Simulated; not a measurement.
# OH on Ti(0001), hcp start, 2x2 cell: photoemission fingerprints, part 2 of 5

Wanted: core-level shifts and unfolded surface bands for OH on Ti(0001), hcp start, 2x2 cell.

DFT, PBE, plane-wave PAW, default files, scalar-relativistic.

So far: The structure; The clean face.

**2. The clean face (continued)**

From the Fermi level. The planar mean, electrostatic potential by z:

z (Å), planar mean, electrostatic potential (eV) and a bar from the least value:
```
      0.0        4.4 ##############################
      0.5        4.5 ##############################
      1.0        4.5 ##############################
      1.5        4.5 ##############################
      2.0        4.5 ##############################
      2.5        4.5 ##############################
      3.0        4.5 ##############################
      3.5        4.5 ##############################
      4.0        4.5 ##############################
      4.5        4.4 ##############################
      5.0        4.3 ##############################
      5.5        3.8 #############################
      6.0        2.6 ###########################
      6.5       -0.8 #####################
      7.0       -8.9 #######
      7.5      -12.8 
      8.0       -8.3 ########
      8.5       -0.8 #####################
      9.0       -2.8 #################
      9.5      -10.8 ####
     10.0      -12.1 #
     10.5       -5.4 #############
     11.0       -0.1 ######################
     11.5       -4.3 ###############
     12.0      -11.7 ##
     12.5      -11.3 ###
     13.0       -4.1 ###############
     13.5       -2.4 ##################
     14.0       -9.9 #####
     14.5      -12.7 
     15.0       -7.3 ##########
     15.5        0.1 ######################
     16.0        2.9 ###########################
     16.5        3.9 #############################
     17.0        4.2 ##############################
     17.5        4.3 ##############################
     18.0        4.4 ##############################
     18.5        4.4 ##############################
     19.0        4.4 ##############################
     19.5        4.4 ##############################
     20.0        4.4 ##############################
     20.5        4.4 ##############################
     21.0        4.4 ##############################
     21.5        4.4 ##############################
```

The spectra weight each projected shell by its atomic cross section (Dirac–Hartree–Slater) and angular factor, for unpolarised light with the analyser at 45° from the beam. Broadening, on top of any smearing of the DOS itself: a Gaussian of 0.15 eV and a Lorentzian of 0.05 eV plus 0.05 times the binding energy (full widths), Fermi edge at 77 K. Each atom is damped by exp[−depth/(λ cos θ)], θ = 45° from the normal, λ from the universal curve. Curves are cut 10 eV under the photon energy, above any shell that the free atom's threshold puts out of reach, or at the lower edge of the window: 7.5 eV at 21.2 eV, 7.5 eV at 60 eV, 7.5 eV at 150 eV, 7.5 eV at 1486.7 eV and 7.5 eV at 8047.8 eV. Dipole terms alone, which is rough above 3 keV; no background, satellites or final-state effects.

How the area divides among the shells (%):

| shell | 21.2 eV | 60 eV | 150 eV | 1486.7 eV | 8047.8 eV |
| --- | --- | --- | --- | --- | --- |
| Ti 4s | 0.8 | 0.9 | 2.1 | 38.2 | 92.5 |
| Ti 4p* | 0.1 | 0.1 | 0.2 | 1.8 | 1.2 |
| Ti 3d | 99.2 | 99.0 | 97.7 | 60.0 | 6.3 |

Cross sections used, in Mb an electron:

| shell | 21.2 eV | 60 eV | 150 eV | 1486.7 eV | 8047.8 eV |
| --- | --- | --- | --- | --- | --- |
| Ti 4s | 0.081 | 0.043 | 0.013 | 2.3e-4 | 4.7e-6 |
| Ti 4p* | 0.049 | 0.012 | 0.0061 | 5.3e-5 | 2.8e-7 |
| Ti 3d | 2.5 | 1.2 | 0.16 | 9.2e-5 | 7.8e-8 |

At the Fermi level the DOS is 8.18 states/eV a cell, and on the broadened curves Ti 3d holds 85 % of the total there.

**3. Relaxation**

System of this step: Ti16HO. The cell holds 18 atoms: 1 H, 1 O and 16 Ti. Cell: a = 5.880 Å, b = 5.880 Å, c = 23.925 Å, α = 90.0°, β = 90.0°, γ = 60.0°. It derives from Ti. How the cell was made: adsorbate; added: OH; site: hcp; coverage 0.25 monolayer; cell: 2x2; on one face. Regions: ad, 2 atoms (1 H and 1 O); L1, 4 atoms (4 Ti); L2, 4 atoms (4 Ti); L3, 4 atoms (4 Ti); rest, 4 atoms (4 Ti). Vacuum lies along c.

Levels and vacuum steps follow bond lengths, so the atoms are relaxed first. 8 atoms are held to stand for the bulk. A dipole correction cancels the field between unlike faces.

Input file input.yaml:

```yaml
crystal:
  lattice:
    - [5.88, 0.0, 0.0]
    - [2.94, 5.0922293743, 0.0]
    - [0.0, 0.0, 23.925]
  atoms:
    - { symbol: H, position: [0.429471837, 0.333333333, 0.686520376] }
    - { symbol: O, position: [0.334723527, 0.333333333, 0.65308255] }
    - { symbol: Ti, position: [0.0, 0.0, 0.605015674] }
    - { symbol: Ti, position: [0.5, 0.0, 0.605015674] }
    - { symbol: Ti, position: [0.0, 0.5, 0.605015674] }
    - { symbol: Ti, position: [0.5, 0.5, 0.605015674] }
    - { symbol: Ti, position: [0.833333333, 0.333333333, 0.507836991] }
    - { symbol: Ti, position: [0.333333333, 0.333333333, 0.507836991] }
    - { symbol: Ti, position: [0.833333333, 0.833333333, 0.507836991] }
    - { symbol: Ti, position: [0.333333333, 0.833333333, 0.507836991] }
    - { symbol: Ti, position: [0.0, 0.0, 0.410658307] }
    - { symbol: Ti, position: [0.5, 0.0, 0.410658307] }
    - { symbol: Ti, position: [0.0, 0.5, 0.410658307] }
    - { symbol: Ti, position: [0.5, 0.5, 0.410658307] }
    - { symbol: Ti, position: [0.833333333, 0.333333333, 0.313479624] }
    - { symbol: Ti, position: [0.333333333, 0.333333333, 0.313479624] }
    - { symbol: Ti, position: [0.833333333, 0.833333333, 0.313479624] }
    - { symbol: Ti, position: [0.333333333, 0.833333333, 0.313479624] }
kpoints:
  mp_grid: { grid: [6, 6, 1] }
scf:
  occupations: { method: fermi_dirac, width: 0.05 }
  n_extra_bands: 14
hamiltonian:
  xc: pbe
  pseudopotentials: { kind: paw }
output:
  forces: true
  write_potential: true
  volumetric_format: []
efield:
  axis: 3
  dipole_correction: true
relax:
  f_tol: 0.03
  max_steps: 45
  constraints: [{ sites: [10, 11, 12, 13, 14, 15, 16, 17] }]
```

The run is started by

```console
$ dft run input.yaml --threads 8 --pin off --max-ram 20480MiB --backend cpu --events-out ev --progress --plain --runs-dir out
```

Numbers of over 12 decimals in the logs are rounded to 6 here.

The program printed:

```text
[...]
Crystal: 18 atoms, lattice volume = 716.370 Å³
Basis set: ecut = 420 eV, 13927 PW (Γ), exchange–correlation on 80×80×320 points (8 copies of the dense FFT grid, shifted against one another)
Bands: 114, of which v1, the nominal top of the filled ones, is band 100 counted from 1 (99 counted from 0)
Symmetry: 1 space group operations
[...]
k-points: 20 of 36 (time reversal used)
[...]
SCF iter   1: F=—  HF=-40572.379147 eV  |F-HF|=—  |Δ(HF+E_count)|=         —  Δρ=7.43e-3  dr2=1.15e0  ethr=1.77e-3  p=0.161 e·Å  D=4.06e-2 V/Å  ΔV_dip=-0.97 eV  dr2_dipole=7.43e-2  V_vac-E_F(+/−)=3.16/4.14 eV  ⟨swp⟩=9.2  Hψ=10849  notcnv=0
[...]
SCF iter   7: F=-40572.336344 eV  HF=-40572.336341 eV  |F-HF|=2.42e-6  |Δ(HF+E_count)|=   6.77e-6  Δρ=1.53e-5  dr2=2.28e-6  ethr=1.13e-8  p=0.166 e·Å  D=4.18e-2 V/Å  ΔV_dip=-1.00 eV  dr2_dipole=6.68e-8  V_vac-E_F(+/−)=3.47/4.47 eV  ⟨swp⟩=15.9  Hψ=23159  notcnv=0
SCF 1 converged in 7 iterations: F = -40572.336344 eV  dr2 = 2.28e-6
[...]
relax step   1: F+E_penalty+E_count = -40572.33634386 eV  Δ(F+E_penalty+E_count) = +0.000e0 eV  max|allowed force component| = 1.211e0 eV/Å  Δτ_max = 0.0000 Å  (7 SCF iters, dr2 threshold 2.25e-5 eV, accepted)
[...]
SCF iter   6: F=-40572.691731 eV  HF=-40572.691759 eV  |F-HF|=2.87e-5  |Δ(HF+E_count)|=   1.39e-5  Δρ=6.84e-5  dr2=6.53e-5  ethr=4.60e-8  p=0.196 e·Å  D=4.96e-2 V/Å  ΔV_dip=-1.19 eV  dr2_dipole=3.14e-7  V_vac-E_F(+/−)=3.29/4.48 eV  ⟨swp⟩=16.4  Hψ=26076  notcnv=0
SCF 2 converged in 6 iterations: F = -40572.691731 eV  dr2 = 6.53e-5
[...]
relax step   2: F+E_penalty+E_count = -40572.69173054 eV  Δ(F+E_penalty+E_count) = -3.554e-1 eV  max|allowed force component| = 7.370e-1 eV/Å  Δτ_max = 0.1947 Å  (6 SCF iters, dr2 threshold 9.16e-5 eV, accepted)
[...]
SCF iter   6: F=-40572.807210 eV  HF=-40572.807210 eV  |F-HF|=1.10e-7  |Δ(HF+E_count)|=   7.20e-6  Δρ=2.06e-5  dr2=4.93e-6  ethr=1.71e-8  p=0.223 e·Å  D=5.62e-2 V/Å  ΔV_dip=-1.35 eV  dr2_dipole=1.53e-7  V_vac-E_F(+/−)=3.14/4.49 eV  ⟨swp⟩=15.8  Hψ=22956  notcnv=0
SCF 3 converged in 6 iterations: F = -40572.807210 eV  dr2 = 4.93e-6
relax step   3: F+E_penalty+E_count = -40572.80720993 eV  Δ(F+E_penalty+E_count) = -1.155e-1 eV  max|allowed force component| = 7.976e-1 eV/Å  Δτ_max = 0.1948 Å  (6 SCF iters, dr2 threshold 3.40e-5 eV, accepted)
[...]
relax step   4: F+E_penalty+E_count = -40572.86451546 eV  Δ(F+E_penalty+E_count) = -5.731e-2 eV  max|allowed force component| = 2.670e-1 eV/Å  Δτ_max = 0.2000 Å  (5 SCF iters, dr2 threshold 1.00e-4 eV, accepted)
[...]
relax step   5: F+E_penalty+E_count = -40572.87259566 eV  Δ(F+E_penalty+E_count) = -8.080e-3 eV  max|allowed force component| = 7.473e-1 eV/Å  Δτ_max = 0.1925 Å  (6 SCF iters, dr2 threshold 7.98e-6 eV, accepted)
[...]
relax step   6: F+E_penalty+E_count = -40572.87970918 eV  Δ(F+E_penalty+E_count) = -7.114e-3 eV  max|allowed force component| = 1.181e-2 eV/Å  Δτ_max = 0.0180 Å  (5 SCF iters, dr2 threshold 6.26e-5 eV, accepted)
[...]
SCF iter   4: F=-40572.879714 eV  HF=-40572.879714 eV  |F-HF|=4.75e-8  |Δ(HF+E_count)|=   9.88e-8  Δρ=2.22e-6  dr2=8.30e-8  ethr=5.03e-11  p=0.238 e·Å  D=6.02e-2 V/Å  ΔV_dip=-1.44 eV  dr2_dipole=6.37e-9  V_vac-E_F(+/−)=3.04/4.48 eV  ⟨swp⟩=11.5  Hψ=17668  notcnv=0
SCF 7 converged in 4 iterations: F = -40572.879714 eV  dr2 = 8.30e-8
relax step   7: F+E_penalty+E_count = -40572.87971425 eV  Δ(F+E_penalty+E_count) = -5.061e-6 eV  max|allowed force component| = 1.145e-2 eV/Å  Δτ_max = 0.0000 Å  (4 SCF iters, accepted)
NSCF: frozen V_eff on 20 k-points
[...]
SCF converged after 4 iterations
Free energy (F): -40572.879714 eV
[...]
Internal energy: -40572.616202 eV  (E = F + TS)
E sigma→0 (E₀):  -40572.747958 eV
Entropy (-TS):   -0.263512 eV (-14.640 meV/atom)
Fermi energy:    3.191648 eV
Dipole field:    D = 0.060174 V/Å  (p = 0.238223 e·Å, saw-weighted, corrected)
Work function:   Φ+ = 3.0444 eV   Φ− = 4.4840 eV
[...]
--- Forces (eV/Å), atoms counted from 1 ---
  atom   1  H     -0.00368305     0.00498712    -0.01129057
  atom   2  O      0.00573793    -0.00621945     0.00896445
  atom   3  Ti    -0.00794817    -0.00653100     0.00762532
  atom   4  Ti    -0.00205081     0.00946982    -0.00520976
  atom   5  Ti     0.00055166    -0.00313335    -0.00313858
  atom   6  Ti     0.00874540     0.00382007     0.00871151
  atom   7  Ti    -0.00863106    -0.00476848     0.00005090
  atom   8  Ti    -0.00371878    -0.00738502    -0.00194607
  atom   9  Ti     0.00509459     0.01144930    -0.00711906
  atom  10  Ti    -0.00050595    -0.00211160    -0.00779799
  atom  11  Ti    -0.00418080    -0.00323048    -0.75593944
  atom  12  Ti     0.00413582     0.00915015    -0.53682491
  atom  13  Ti     0.01921955    -0.00191778    -0.54480297
  atom  14  Ti    -0.01639502    -0.00459504    -0.55642334
  atom  15  Ti    -0.00011129    -0.05046557     0.60035691
  atom  16  Ti     0.00238650     0.00157402     0.59657636
  atom  17  Ti     0.04491595     0.02546078     0.60492388
  atom  18  Ti    -0.04345243     0.02443286     0.60338971
  max |Σ_I F_I| component: 1.10e-4 eV/Å
--- Band table (eV; the first three rows and the last of 20) ---
  k-point 0: bands = [... 96 lower, 3.3250, 3.4263, 3.6213, 3.6542, 3.6739, 3.6772, 3.7672, 3.7727, ... 10 higher]
  k-point 1: bands = [... 96 lower, 3.3109, 3.3566, 3.4153, 3.5160, 3.5704, 3.5737, 3.6836, 3.7154, ... 10 higher]
  k-point 2: bands = [... 96 lower, 3.1117, 3.1563, 3.2031, 3.2230, 3.2639, 3.3611, 3.3853, 3.3941, ... 10 higher]
  k-point 19: bands = [... 96 lower, 2.8712, 2.9003, 2.9280, 3.0268, 3.0935, 3.1893, 3.2188, 3.2793, ... 10 higher]
--- Relaxed structure (7 steps of the walk, 7 accepted, 0 SCFs on fresh bases) ---
  F+E_penalty+E_count = -40572.87971425 eV   max|allowed force component| = 1.145e-2 eV/Å
  atoms:
    - { symbol: H, position: [0.335533, 0.333291, 0.699852] }
    - { symbol: O, position: [0.334142, 0.333848, 0.659187] }
    - { symbol: Ti, position: [0.000632107, 0.00111916, 0.594656] }
    - { symbol: Ti, position: [0.501231, -0.00214701, 0.607021] }
    - { symbol: Ti, position: [-0.000850774, 0.499385, 0.607022] }
    - { symbol: Ti, position: [0.501994, 0.499743, 0.606729] }
    - { symbol: Ti, position: [0.829255, 0.343867, 0.510277] }
    - { symbol: Ti, position: [0.334186, 0.333249, 0.514512] }
    - { symbol: Ti, position: [0.829344, 0.828027, 0.510645] }
    - { symbol: Ti, position: [0.343909, 0.828638, 0.510449] }
    - { symbol: Ti, position: [0.0, 0.0, 0.410658] }
    - { symbol: Ti, position: [0.5, 0.0, 0.410658] }
    - { symbol: Ti, position: [2.7755575615628914e-17, 0.500000, 0.410658] }
    - { symbol: Ti, position: [0.5, 0.500000, 0.410658] }
    - { symbol: Ti, position: [0.833333, 0.333333, 0.313480] }
    - { symbol: Ti, position: [0.333333333, 0.333333, 0.313480] }
    - { symbol: Ti, position: [0.833333, 0.833333333, 0.313480] }
    - { symbol: Ti, position: [0.333333, 0.833333333, 0.313480] }
```

The job ended after 2.4 min (8 threads of Arm Neoverse V2, shared host; peak memory 3.5 GiB; 19 min of CPU time).

This run has no spin polarisation although its electron count is odd.

Relaxation path:

| step | energy less that of the first step (eV) | largest force component (eV/Å) |
| --- | --- | --- |
| 1 | 0.0000 | 1.2106 |
| 2 | -0.3554 | 0.7370 |
| 3 | -0.4709 | 0.7976 |
| 4 | -0.5282 | 0.2670 |
| 5 | -0.5363 | 0.7473 |
| 6 | -0.5434 | 0.0118 |
| 7 | -0.5434 | 0.0114 |

The atoms that moved most (Å):

| atom | dx | dy | dz | length |
| --- | --- | --- | --- | --- |
| H1 | -0.552 | 0.000 | 0.319 | 0.638 |
| Ti3 | 0.007 | 0.006 | -0.248 | 0.248 |
| Ti8 | 0.005 | 0.000 | 0.160 | 0.160 |
| O2 | -0.002 | 0.003 | 0.146 | 0.146 |
| Ti10 | 0.048 | -0.024 | 0.062 | 0.083 |
| Ti9 | -0.039 | -0.027 | 0.067 | 0.082 |
| Ti7 | 0.007 | 0.054 | 0.058 | 0.080 |
| Ti4 | 0.001 | -0.011 | 0.048 | 0.049 |

Numbers from this step:

```yaml
free_energy: -40572.8797 eV
energy_at_zero_smearing: -40572.7480 eV
smearing_term_ts: 0.2635 eV
fermi_energy: 3.192 eV
symmetry_operations: 1
work_function_upper_face: 3.044 eV
```

The relaxation ends 30 meV an atom lower, with a largest force component of 0.011 eV/Å on the free atoms. Between step 2 and this run (18 atoms) the value for the work function, upper face moves from 4.41 eV to 3.04 eV (-31 %).

**4. Bands by layer**

This is the main run. States are solved along the surface zone's path and weighed by where they lie along the normal, since photoemission sees the top layers. The cell holds 4 small cells, so the bands are unfolded.

Input file input.yaml:

```yaml
crystal:
  lattice:
    - [5.88, 0.0, 0.0]
    - [2.94, 5.0922293743, 0.0]
    - [0.0, 0.0, 23.925]
  atoms:
    - { symbol: H, position: [0.335533392, 0.3332912769, 0.6998518097] }
    - { symbol: O, position: [0.3341417968, 0.3338483592, 0.6591868024] }
    - { symbol: Ti, position: [0.0006321065, 0.0011191643, 0.5946555557] }
    - { symbol: Ti, position: [0.5012306594, -0.0021470129, 0.6070207535] }
    - { symbol: Ti, position: [-0.0008507737, 0.4993848777, 0.6070218181] }
    - { symbol: Ti, position: [0.5019938342, 0.4997431661, 0.6067285036] }
    - { symbol: Ti, position: [0.8292551004, 0.3438674834, 0.5102771146] }
    - { symbol: Ti, position: [0.3341864279, 0.3332486348, 0.514512257] }
    - { symbol: Ti, position: [0.8293436284, 0.8280266238, 0.5106445839] }
    - { symbol: Ti, position: [0.3439093147, 0.8286375112, 0.5104488926] }
    - { symbol: Ti, position: [0.0, 0.0, 0.410658307] }
    - { symbol: Ti, position: [0.5, 0.0, 0.410658307] }
    - { symbol: Ti, position: [0.0, 0.5, 0.410658307] }
    - { symbol: Ti, position: [0.5, 0.5, 0.410658307] }
    - { symbol: Ti, position: [0.833333333, 0.333333333, 0.313479624] }
    - { symbol: Ti, position: [0.333333333, 0.333333333, 0.313479624] }
    - { symbol: Ti, position: [0.833333333, 0.833333333, 0.313479624] }
    - { symbol: Ti, position: [0.333333333, 0.833333333, 0.313479624] }
kpoints:
  mp_grid: { grid: [6, 6, 1] }
scf:
  occupations: { method: fermi_dirac, width: 0.05 }
  n_extra_bands: 20
hamiltonian:
  xc: pbe
  pseudopotentials: { kind: paw }
output:
  forces: true
  write_potential: true
  volumetric_format: []
  dos:
    projected:
      site_lists:
        adsorbate: [0, 1]
        layer_1: [2, 3, 4, 5]
        layer_2: [6, 7, 8, 9]
        layer_3: [10, 11, 12, 13]
        other_layers: [14, 15, 16, 17]
    de: 0.05
    e_range: [-30, 12]
    method: { smearing: { sigma: 0.15, scheme: gaussian } }
  eigenstates:
    kpoints:
      - [0.33333333, -0.33333333, 0.0]
      - [0.25, -0.375, 0.0]
      - [0.16666667, -0.41666667, 0.0]
      - [0.08333333, -0.45833333, 0.0]
      - [0.0, 0.5, 0.0]
      - [-0.08333333, 0.45833333, 0.0]
      # [... 29 more points ...]
      - [0.25, 0.5, 0.0]
      - [0.29166667, -0.41666667, 0.0]
    e_range: [-8.0, 4.0]
    unfold:
      supercell_matrix: [[2, 0, 0], [0, 2, 0], [0, 0, 1]]
      layers:
        axis: 3
        edges: [0.14629, 0.435605, 0.435705, 0.5687, 0.5688, 0.86704]
efield:
  axis: 3
  dipole_correction: true
```

The program printed:

```text
[...]
Crystal: 18 atoms, lattice volume = 716.370 Å³
Basis set: ecut = 420 eV, 13927 PW (Γ), exchange–correlation on 80×80×320 points (8 copies of the dense FFT grid, shifted against one another)
Bands: 120, of which v1, the nominal top of the filled ones, is band 100 counted from 1 (99 counted from 0)
Symmetry: 1 space group operations
[...]
k-points: 20 of 36 (time reversal used)
[...]
SCF iter   1: F=—  HF=-40572.949177 eV  |F-HF|=—  |Δ(HF+E_count)|=         —  Δρ=8.68e-3  dr2=6.53e0  ethr=1.77e-3  p=0.215 e·Å  D=5.43e-2 V/Å  ΔV_dip=-1.30 eV  dr2_dipole=2.90e0  V_vac-E_F(+/−)=2.86/4.17 eV  ⟨swp⟩=10.2  Hψ=11470  notcnv=0
[...]
SCF iter  10: F=-40572.879716 eV  HF=-40572.879716 eV  |F-HF|=1.42e-8  |Δ(HF+E_count)|=   9.37e-8  Δρ=1.52e-6  dr2=3.06e-8  ethr=5.03e-11  p=0.238 e·Å  D=6.02e-2 V/Å  ΔV_dip=-1.44 eV  dr2_dipole=8.92e-11  V_vac-E_F(+/−)=3.04/4.48 eV  ⟨swp⟩=16.9  Hψ=17525  notcnv=0
WARN: efield: at this solve's end the planar-averaged density reaches 1.54e-5 e/Å³ inside the ramp window [0.9149, 0.0985] (bound 1e-5 e/Å³); by the running means of the window's planes the mean density over a ramp is at most 1.32e-5 e/Å³, which is held to the bound (the quickstart, § The vacuum guard, A window that rings); the window's nearer edge stands 5.14 Å from this solve's nearest atom along the axis. Its work [...]
SCF 1 converged in 10 iterations: F = -40572.879716 eV  dr2 = 3.06e-8
[...]
efield: sawtooth ramp at fractional position 0.9567 (kept from the solve that this one continues, or follows in the run), width 0.1000; the density the first Hamiltonian is built on has a dipole p = 0.238 e·Å; the dipole correction subtracts the counter field D = 6.02e-2 V/Å, which shifts the + side's vacuum level by -1.44 eV against the − side's; the planar-averaged density in the ramp window peaks in size at 1.5e-5 e/Å³
[...]
SCF converged after 10 iterations
Free energy (F): -40572.879716 eV
[...]
Internal energy: -40572.616206 eV  (E = F + TS)
E sigma→0 (E₀):  -40572.747961 eV
Entropy (-TS):   -0.263510 eV (-14.639 meV/atom)
Fermi energy:    3.201355 eV
Dipole field:    D = 0.060223 V/Å  (p = 0.238416 e·Å, saw-weighted, corrected)
Work function:   Φ+ = 3.0438 eV   Φ− = 4.4845 eV
[...]
Vacuum region:   at the solve's end the planar-averaged density reaches 1.54e-5 e/Å³ inside the ramp window [0.9149, 0.0985] (bound 1e-5 e/Å³); by the running means of the window's planes the mean density over a ramp is at most 1.32e-5 e/Å³, which is held to the bound (the quickstart, § The vacuum guard, A window that rings)
[...]
--- Forces (eV/Å), atoms counted from 1 ---
  atom   1  H     -0.00367081     0.00498981    -0.01140940
  atom   2  O      0.00568154    -0.00622589     0.00910025
  atom   3  Ti    -0.00795450    -0.00651110     0.00772621
  atom   4  Ti    -0.00206499     0.00945673    -0.00519541
  atom   5  Ti     0.00051688    -0.00313414    -0.00313454
  atom   6  Ti     0.00876581     0.00382854     0.00871281
  atom   7  Ti    -0.00859711    -0.00466787    -0.00004549
  atom   8  Ti    -0.00377253    -0.00737033    -0.00195699
  atom   9  Ti     0.00501692     0.01137137    -0.00721045
  atom  10  Ti    -0.00043635    -0.00214419    -0.00791923
  atom  11  Ti    -0.00417896    -0.00323442    -0.75591027
  atom  12  Ti     0.00413290     0.00914157    -0.53678548
  atom  13  Ti     0.01921517    -0.00191295    -0.54475124
  atom  14  Ti    -0.01639172    -0.00458738    -0.55638273
  atom  15  Ti    -0.00011580    -0.05046747     0.60034475
  atom  16  Ti     0.00239114     0.00157095     0.59656118
  atom  17  Ti     0.04491471     0.02546592     0.60491207
  atom  18  Ti    -0.04345134     0.02443283     0.60338540
  max |Σ_I F_I| component: 4.14e-5 eV/Å
--- Band table (eV; the first three rows and the last of 20) ---
  k-point 0: bands = [... 96 lower, 3.3347, 3.4360, 3.6310, 3.6639, 3.6836, 3.6869, 3.7769, 3.7824, ... 16 higher]
  k-point 1: bands = [... 96 lower, 3.3206, 3.3663, 3.4250, 3.5257, 3.5801, 3.5834, 3.6933, 3.7251, ... 16 higher]
  k-point 2: bands = [... 96 lower, 3.1214, 3.1660, 3.2129, 3.2327, 3.2736, 3.3708, 3.3951, 3.4038, ... 16 higher]
  k-point 19: bands = [... 96 lower, 2.8809, 2.9100, 2.9377, 3.0365, 3.1032, 3.1990, 3.2285, 3.2890, ... 16 higher]
```

It took 1.8 min on 8 threads; peak memory 5.3 GiB.

This step gave:

| Quantity | Value |
| --- | --- |
| Fermi energy | 3.201 eV |
| share of occupied states in no projected shell | 0.0306 of the occupied states in the window |
| DOS at the Fermi level | 31.40 states/eV/cell |

(Part 2 of 5 ends here.)

[Logs are printed without paths, hosts, clocks, repeated set-up lines and the standing remarks that a program may print on its own settings, such as how far it seeks lower states.]

[Hosts, paths, dates, database ids (printed as entryN), source tags and the programs' standing remarks are cut or masked in the printed files.]

[Maps of the electrostatic potential energy from the program leave out the sawtooth potential of an applied field or a dipole correction, so their vacuum need not be flat; work functions include it.]
